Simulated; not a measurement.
# Does disorder add resistance in series? Au(111) layers with 75 % Nb

Two lengths of the disordered region are known. What area resistance does the third give?

Set-up. Plane waves with PAW datasets at their recommended cutoffs (420 eV for most), Fermi-Dirac smearing; ballistic transmission by layer matching. The area resistance is RA = A (h/2e²)(1/T − 1/N), with T the zone-mean transmission per spin and N the lead's channels, both averaged over a few energies near the Fermi level; for magnets each spin is taken apart, with h/e², and the two conduct in parallel. Lateral cell 2x2, PBE, a fresh random draw for each length.

The runs, with one result withheld:

| length (Å) | channels N | RA (fΩ m²) |
| --- | --- | --- |
| 9.42 | 3.210 | 2.28 |
| 18.8 | 3.210 | 2.44 |
| 28.3 | 3.210 | ? |

Worked fit:

Ohm's law makes RA linear in the length: the slope is (2.44 − 2.28)/(18.8 − 9.42) = 0.0164 fΩ m² per Å, or 16 µΩ cm. Then 2.44 + 0.0164 × 9.42. Predicted: 2.59 fΩ m².

**The withheld run.**

3.39 fΩ m², so the prediction is 24 % too low. The three lengths together give 59 µΩ cm. Single draws scatter; these runs don't part the causes of the miss, and leave the question open.

**Limits.** The scatterers repeat sideways with the small cell. The slope is a raw one; a model of isotropic scattering puts it 1.01 times the bulk value over these lengths. Atoms sit unrelaxed on the host's lattice, and the pair may not mix at random in practice. Spin-orbit coupling is left out, which matters for Au.

Wall times in the study that this comes from, which may hold more runs than are used here (SCF and transmission, PBE, k-mesh 5×5×1, cutoff 420 eV), all on 4 threads of Arm Neoverse V2, shared host:

| formula | atoms | wall time |
| --- | --- | --- |
| Nb3Au7 | 40 | 8.4 min |
| Nb3Au4 | 56 | 15 min |
| NbAu | 72 | 25 min |
